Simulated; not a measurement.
## PtS2 (1T monolayer): band gap by G0W0 on PBE

How far does one-shot GW move the PBE gap of PtS2 (1T monolayer)?

Program: an electronic-structure code. Level of theory: PBE, then G0W0 on it, plane waves, PAW. Results are calculated unless marked as measured.

Report form: the programs' logs are mostly left out.

**1. Set-up**

The cell holds 3 atoms: 1 Pt and 2 S. Cell: a = 3.541 Å, b = 3.541 Å, c = 28.200 Å, α = 90.0°, β = 90.0°, γ = 120.0°. Vacuum lies along c.

The structure was relaxed with PBE-D3(BJ). The runs that relaxed it are not among those shown. Spin-orbit coupling is left out unless a step names it. The default PAW set here is soft_2. Its files were made with PBE. The Coulomb interaction is cut off across the vacuum.

**2. The PBE band structure**

Levels along a band path and on the mesh show where this functional puts the band edges.

This step: DFT, PBE, plane waves, PAW.

The input, input.yaml:

```yaml
crystal:
  lattice:
    - [3.5414133322, 0.0, 0.0]
    - [-1.7707066661, 3.066953911, 0.0]
    - [0.0, 0.0, 28.2]
  atoms:
    - { symbol: Pt, position: [0.0, 0.0, 0.5] }
    - { symbol: S, position: [0.3333333333, 0.6666666667, 0.5440360165] }
    - { symbol: S, position: [0.6666666667, 0.3333333333, 0.4559639835] }
  periodic: [true, true, false]
kpoints:
  mp_grid: { grid: [6, 6, 1] }
  band_path:
    path:
      - [0, 0, 0]
      - [0.5, 0, 0]
      - [0.3333333333333, 0.3333333333333, 0]
      - [0, 0, 0]
    npoints: 10
hamiltonian:
  xc: pbe
scf:
  occupations: { method: fermi_dirac, width: 0.02 }
  n_extra_bands: 5
output:
  eigenvalues: true
  write_density: true
  write_potential: true
  elf: true
  volumetric_format: npy
```

Run with:

```sh
dft run input.yaml --threads 4 --pin off --max-ram 17510MiB --backend cpu --events-out ev --progress --plain --runs-dir out
```

Run time: 2.8 s. Hardware: 4 threads of Arm Neoverse V1, shared host; peak memory 0.52 GiB; 8.9 s of CPU time.

Numbers from this step:

| Item | Value |
| --- | --- |
| filled bands | 15 |
| gap | 1.820 eV |
| valence top at | k = (0.150, 0.000, 0.000) |
| conduction bottom at | k = (0.250, 0.000, 0.000) |
| least direct gap | 1.941 eV |
| cell height | 28.20 Å |
| thickness between outer atoms | 2.484 Å |
| ionisation potential (top face) | 6.361 eV |
| electron affinity (top face) | 4.541 eV |

Over mesh and path the gap is 1.820 eV, from k = (0.150, 0.000, 0.000) to k = (0.250, 0.000, 0.000). The least direct gap found is 1.941 eV, at k = (0.200, 0.000, 0.000). On the 6×6×1 mesh alone the same run gives 2.082 eV, so that mesh misses an edge of PBE: 2.082 − 1.820 = +0.262 eV. The program's warnings for this run: xc potential rough in thin density.

Electronic bands along the path, in eV, zero at the top of the highest nominally filled band:

| point | band 12 | band 13 | band 14 | band 15 | band 16 | band 17 | band 18 | band 19 |
| --- | --- | --- | --- | --- | --- | --- | --- | --- |
| Γ | -0.81 | -0.70 | -0.23 | -0.23 | 3.26 | 3.26 | 5.45 | 5.80 |
| halfway | -2.02 | -0.43 | -0.35 | -0.15 | 1.82 | 2.82 | 6.26 | 6.78 |
| M | -2.11 | -1.96 | -1.67 | -1.42 | 2.89 | 3.03 | 5.53 | 6.75 |
| halfway | -2.23 | -2.22 | -1.09 | -0.73 | 2.32 | 2.68 | 6.25 | 7.82 |
| K | -2.45 | -2.29 | -0.69 | -0.69 | 2.19 | 2.19 | 6.89 | 8.97 |
| halfway | -2.05 | -0.80 | -0.45 | 0.00 | 2.11 | 2.22 | 6.94 | 7.01 |
| Γ | -0.81 | -0.70 | -0.23 | -0.23 | 3.26 | 3.26 | 5.45 | 5.80 |

Electrostatic potential energy in the ca plane at fractional y = 0.000, with atoms of Pt within 0.2 Å of it. With pseudopotentials it is smooth inside the atoms' cores, unlike the true potential.

Ten even steps from '0' (-49 eV) to '9' (0 eV), each cell a mean:
```
99999999999999999999960000389999999999999999
99999999999999999999984102789999999999999999
99999999999999999999988777889999999999999999
99999999999999999998888998888999999999999999
99999999999999999998888999888999999999999999
99999999999999999999888888888999999999999999
99999999999999999999987446889999999999999999
99999999999999999999971000589999999999999999
99999999999999999999860000389999999999999999
```
Columns run along c (16.0 Å, from fractional 0.19 to 0.76 of the cell; values clipped at the 3rd and 97th percentile), rows up along a (3.5 Å). Atoms in or near the plane, at fractional coordinates: Pt at (0.50, 0.00).

ELF in the ca plane at fractional y = 0.000, with atoms of Pt within 0.2 Å of it. It is the smooth field of the valence electrons, not physical close to the nuclei.

Values, 5 rows by 16 columns, each cell a mean:
```
0.00 0.00 0.00 0.00 0.00 0.00 0.05 0.25 0.56 0.44 0.15 0.02 0.00 0.00 0.00 0.00
0.00 0.00 0.00 0.00 0.00 0.06 0.34 0.51 0.30 0.39 0.49 0.21 0.02 0.00 0.00 0.00
0.00 0.00 0.00 0.00 0.01 0.12 0.56 0.65 0.27 0.46 0.68 0.38 0.04 0.00 0.00 0.00
0.00 0.00 0.00 0.00 0.00 0.03 0.23 0.40 0.35 0.36 0.37 0.13 0.01 0.00 0.00 0.00
0.00 0.00 0.00 0.00 0.00 0.00 0.03 0.26 0.63 0.51 0.13 0.01 0.00 0.00 0.00 0.00
```
Columns run along c (16.0 Å, from fractional 0.19 to 0.76 of the cell), rows up along a (3.5 Å). Atoms in or near the plane, at fractional coordinates: Pt at (0.50, 0.00).

**3. The quasiparticle correction**

G0W0 replaces the xc potential by a self-energy built once from the orbitals of the start. Levels are corrected in the window of bands that the input names, at points of the mesh.

This step: G0W0 on PBE, plane waves, PAW.

input.yaml, the sections that differ from step 2:

```yaml
kpoints:
  mp_grid: { grid: [6, 6, 1] }
scf:
  occupations: { method: fixed }
  convergence: { dr2_threshold: 1.0e-10 }
gw:
  n_empty_bands: 283
  ecut_chi: 55.0
  qp_bands: [v2, c2]
  qp_kpoints: band_edges
  screening: { model: contour_deformation }
# crystal, hamiltonian: as in step 2
# output: removed
```

The job ended after 56 s (4 threads; peak memory 1.6 GiB; 3.6 min of CPU time).

Numbers from this step:

| Quantity | Value |
| --- | --- |
| bands summed | 298 |
| plane waves in the screening matrix | 287 |
| q-points in the mesh | 36 |
| G0W0 gap over the corrected points | 3.106 eV |
| k of the valence top | 0.1667, 0.1667, 0 |
| k of the conduction bottom | 0, 0.1667, 0 |
| starting gap on the mesh | 2.082 eV |
| Z at the valence top | 0.7166 |
| Z at the conduction bottom | 0.7309 |
| least direct G0W0 gap over the corrected points | 3.121 eV |

Over 6 of 7 irreducible mesh points the G0W0 gap is 3.106 eV, from k = (0.167, 0.167, 0.000) to k = (0.000, 0.167, 0.000). The PBE gap of this run on the mesh is 2.082 eV. The two states that bound the G0W0 gap lie that far apart at the start, so the correction of the gap is 3.106 − 2.082 = +1.024 eV.

Labels follow the order of the start: v1 is the top filled band, c1 the lowest empty one; levels that stay degenerate share a row, the window can cut a multiplet, doubted levels are not marked in this list, bands outside the window were not corrected, and the list may be a part of the corrected levels. The levels before and after the correction (eV, zero at the valence-band top of each column):

|  | conduction bottom | valence top |
| --- | --- | --- |
| Kohn-Sham | 2.08 | 0.00 |
| G0W0 | 3.11 | 0.00 |

|  | level | occupation | energy (eV) |
| --- | --- | --- | --- |
| Kohn-Sham | (0 0.167 0) v2 | 2 | -0.162 |
| Kohn-Sham | (0 0.167 0) v1 | 2 | -0.007 |
| Kohn-Sham | (0 0.167 0) c1 | 0 | 2.082 |
| Kohn-Sham | (0 0.167 0) c2 | 0 | 2.919 |
| Kohn-Sham | (0.167 0.167 0) v2 | 2 | -0.452 |
| Kohn-Sham | (0.167 0.167 0) v1 | 2 | 0.000 |
| Kohn-Sham | (0.167 0.167 0) c1 | 0 | 2.111 |
| Kohn-Sham | (0.167 0.167 0) c2 | 0 | 2.226 |
| G0W0 | (0 0.167 0) v2 | 2 | -0.108 |
| G0W0 | (0 0.167 0) v1 | 2 | -0.015 |
| G0W0 | (0 0.167 0) c1 | 0 | 3.106 |
| G0W0 | (0 0.167 0) c2 | 0 | 4.026 |
| G0W0 | (0.167 0.167 0) v2 | 2 | -0.473 |
| G0W0 | (0.167 0.167 0) v1 | 2 | 0.000 |
| G0W0 | (0.167 0.167 0) c1 | 0 | 3.139 |
| G0W0 | (0.167 0.167 0) c2 | 0 | 3.298 |

The parts of the quasiparticle energy for the two states that bound the G0W0 gap, in eV on the run's own scale (QP = start + Σx + Σc − Vxc, with Σc at the quasiparticle energy):

| edge | k | band | start | Σx | Σc | Vxc | Z | QP |
| --- | --- | --- | --- | --- | --- | --- | --- | --- |
| valence top | (0.167, 0.167, 0.000) | 15 | −6.363 | −20.769 | 2.399 | −18.147 | 0.717 | −6.586 |
| conduction bottom | (0.000, 0.167, 0.000) | 16 | −4.280 | −16.236 | −2.640 | −19.678 | 0.731 | −3.479 |

**4. Spin-orbit coupling**

This run has two-component orbitals with spin-orbit coupling.

This step: DFT, PBE with spin-orbit coupling, plane waves, PAW.

input.yaml, the sections that differ from step 3:

```yaml
kpoints:
  mp_grid: { grid: [6, 6, 1] }
  band_path:
    path:
      - [0.0, 0.0, 0.0]
      - [0.5, 0.0, 0.0]
      - [0.3333333333, 0.3333333333, 0.0]
      - [0.15, 0.0, 0.0]
      - [0.25, 0.0, 0.0]
      - [0.2, 0.0, 0.0]
    npoints: 1
scf:
  occupations: { method: fixed }
  n_extra_bands: 10
magnetization:
  noncollinear: true
  spin_orbit: true
output:
  eigenvalues: true
  write_density: true
  write_potential: true
  elf: true
  volumetric_format: npy
# crystal, hamiltonian: as in step 3
# gw: removed
```

The job ended after 9.9 s (4 threads; peak memory 1.1 GiB).

Numbers from this step:

| Item | Value |
| --- | --- |
| gap | 1.781 eV |
| valence top at | k = (0.150, 0.000, 0.000) |
| conduction bottom at | k = (0.250, 0.000, 0.000) |
| least direct gap | 1.861 eV |
| cell height | 28.20 Å |
| thickness between outer atoms | 2.484 Å |
| ionisation potential (top face) | 6.290 eV |
| electron affinity (top face) | 4.509 eV |

Over mesh and listed points the gap is 1.781 eV, from k = (0.150, 0.000, 0.000) to k = (0.250, 0.000, 0.000). The least direct gap found is 1.861 eV, at k = (0.200, 0.000, 0.000). On the 6×6×1 mesh alone the same run gives 2.020 eV, so that mesh misses an edge of PBE+SOC: 2.020 − 1.781 = +0.239 eV. PBE+SOC against PBE: 1.781 − 1.820 = −0.039 eV, with the same mesh, set of files (read in its fully relativistic form for the spin-orbit run) and cutoff, and both edges at the same k points. The spin-orbit run sees mesh and listed points alone, so its gap is an upper bound: the coupling can move an edge off these points, and the change over the zone, its sign included where it is small, is not known. The program's warnings for this run: xc potential rough in thin density.

**5. The runs together**

Each gap is the least one over the points named; times are wall times on shared hosts, not benchmarks. A G0W0 time includes the run's own self-consistent start. Runs with listed points see these and the mesh alone, so an edge that moves elsewhere is missed. Rows marked * are further runs, not shown as steps, whose inputs differ from the G0W0 step on the same start in the columns given; solver thresholds can differ too.

```
    level   mesh       files, cutoff  bands summed, screening                          points  gap (eV)            valence top      conduction bottom  least direct gap (eV)   time
      PBE  6×6×1  soft_2 PAW, 420 eV                        -                   mesh and path     1.820  (0.150, 0.000, 0.000)  (0.250, 0.000, 0.000)                  1.941  2.8 s
  PBE+SOC  6×6×1  soft_2 PAW, 420 eV                        -          mesh and listed points     1.781  (0.150, 0.000, 0.000)  (0.250, 0.000, 0.000)                  1.861  9.9 s
G0W0@PBE*  6×6×1  soft_2 PAW, 420 eV               129, 30 eV  6 of 7 irreducible mesh points     3.087  (0.167, 0.167, 0.000)  (0.000, 0.167, 0.000)                  3.123   15 s
 G0W0@PBE  6×6×1  soft_2 PAW, 420 eV               298, 55 eV  6 of 7 irreducible mesh points     3.106  (0.167, 0.167, 0.000)  (0.000, 0.167, 0.000)                  3.121   56 s
```

**6. Results**

| Item | Value |
| --- | --- |
| PBE gap over mesh and path | 1.820 eV, from k = (0.150, 0.000, 0.000) to k = (0.250, 0.000, 0.000) |
| G0W0@PBE gap over 6 of 7 irreducible mesh points | 3.106 eV, from k = (0.167, 0.167, 0.000) to k = (0.000, 0.167, 0.000) |
| PBE+SOC gap over mesh and listed points | 1.781 eV |
| GW settings | 6×6×1 mesh, 283 empty bands, screening to 55 eV |
| known limits | finite bands, screening cutoff and k mesh; no spin-orbit coupling in G0W0; no spin polarisation; screening cutoff under 40 eV in some runs |

In words: Over 6 of 7 irreducible mesh points the G0W0 gap is 3.106 eV, from k = (0.167, 0.167, 0.000) to k = (0.000, 0.167, 0.000). The PBE gap of this run on the mesh is 2.082 eV. The two states that bound the G0W0 gap lie that far apart at the start, so the correction of the gap is 3.106 − 2.082 = +1.024 eV. The valence state moves by −6.586 − (−6.363) = −0.223 eV and the conduction state by −3.479 − (−4.280) = +0.801 eV, on the run's own scale; with 129 bands the edge states move by +0.012 and +1.017 eV, so the split between the edges depends on the bands and cutoff. Over mesh and path, PBE puts the valence top at k = (0.150, 0.000, 0.000) and conduction bottom at k = (0.250, 0.000, 0.000), where no G0W0 correction was computed. The G0W0 gap over the whole zone is therefore not known from this run; at its settings it can only be equal to or under the 3.106 eV found, and no correction is carried over from another point. For the start itself the gap is 1.820 eV over mesh and path and 2.082 eV on the mesh of the G0W0 run. From 129 bands and 30 eV to 298 bands and 55 eV the gap moves by 3.106 − 3.087 = +0.019 eV; bands and screening cutoff rise together, so their parts are not told apart. Two runs can't test a law of convergence, so the limit is not known. PBE+SOC against PBE: 1.781 − 1.820 = −0.039 eV, with the same mesh, set of files (read in its fully relativistic form for the spin-orbit run) and cutoff, and both edges at the same k points. The spin-orbit run sees mesh and listed points alone, so its gap is an upper bound: the coupling can move an edge off these points, and the change over the zone, its sign included where it is small, is not known. What spin-orbit coupling does to the G0W0 levels was not computed, so no sum with the G0W0 gap is formed. The G0W0 runs are scalar-relativistic. The runs have no spin polarisation, and the cell holds Pt; whether a magnetic state lies lower is not shown here. Where d states form a band edge, one-shot GW is known to depend on its start; the orbital character of the edges was not analysed here. No pair of G0W0 runs that differ in the mesh alone is shown (6×6×1 is a supercell whose nearest images lie 21 Å apart), so the error from the mesh is not known here. G0W0 is shown with one set of atomic data (soft_2 PAW), so the error from the files is not known here. A screening cutoff under 40 eV is crude: G0W0@PBE with 129 bands at 30 eV.

[Paths, hosts, dates, memory and timing lines, banners, echoed tables and standing remarks are left out of the program output.]

[Logs are printed without paths, hosts, clocks, repeated set-up lines and the standing remarks that a program may print on its own settings, such as how far it seeks lower states.]

[Runs of the session that timed out or met a known fault of the program may be left out.]

[Cells called generated may have been cut or substituted from an entry of the Crystallography Open Database or the Materials Project.]

[Hosts, paths, dates, database ids (printed as entryN), source tags and the programs' standing remarks are cut or masked in the printed files.]
